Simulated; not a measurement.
# Calculated records

**Simulated STM of Pt(322)**

The cell holds 19 atoms: 19 Pt. Its edges and angles: a = 2.772 Å, b = 11.429 Å, c = 25.557 Å, α = 90.0°, β = 90.0°, γ = 90.0°. Vacuum lies along c.

```yaml
method: plane-wave DFT, PBE-D3(BJ), built-in PAW; Tersoff-Hamann images (and 2 further levels or steps)
program: unnamed code
settings_of_one_run: cutoff 420 eV, 22×6×1 k-mesh, Fermi-Dirac occupations, smearing width 0.05 eV, surface Pt(322), biases (-0.2, -0.7, -1.5, 0.2, 0.7, 1.5) V, heights (2.5, 4) Å, PAW set soft 2
cost: 4 runs, 17 min in all on 4 threads of AMD EPYC 9R14 (Zen 4), shared host (the runs of this entry)
notes: The program’s warnings: xc potential rough in thin density. The in-plane cell was held at the value typed in, not relaxed. Spin-orbit coupling is left out, which matters for the bands of elements this heavy.
work_function: 5.60 eV
filled_states_sample_bias_minus_0p2_v_setpoint_the_mean_density_at_4_a: corrugation 1.5 Å, highest over Pt
filled_states_sample_bias_minus_0p7_v_setpoint_the_mean_density_at_4_a: corrugation 1.4 Å, highest over Pt
filled_states_sample_bias_minus_1p5_v_setpoint_the_mean_density_at_4_a: corrugation 1.3 Å, highest over Pt
empty_states_sample_bias_plus_0p2_v_setpoint_the_mean_density_at_4_a: corrugation 1.4 Å, highest over Pt
empty_states_sample_bias_plus_0p7_v_setpoint_the_mean_density_at_4_a: corrugation 1.2 Å, highest over Pt
empty_states_sample_bias_plus_1p5_v_setpoint_the_mean_density_at_4_a: corrugation 1.3 Å, highest over Pt
```

The bright spots lie over Pt in the filled states and over Pt in the empty states, with corrugations from 1.2 to 1.5 Å. Between 3 and 5 Å the density falls as exp(−2κz) with κ from 1.15 to 1.35 Å⁻¹, so the current drops by a factor of 10.0 to 15 per ångström.

[Logs are printed without paths, hosts, clocks, repeated set-up lines and the standing remarks that a program may print on its own settings, such as how far it seeks lower states.]

[Hosts, paths, dates, database ids (printed as entryN), source tags and the programs' standing remarks are cut or masked in the printed files.]
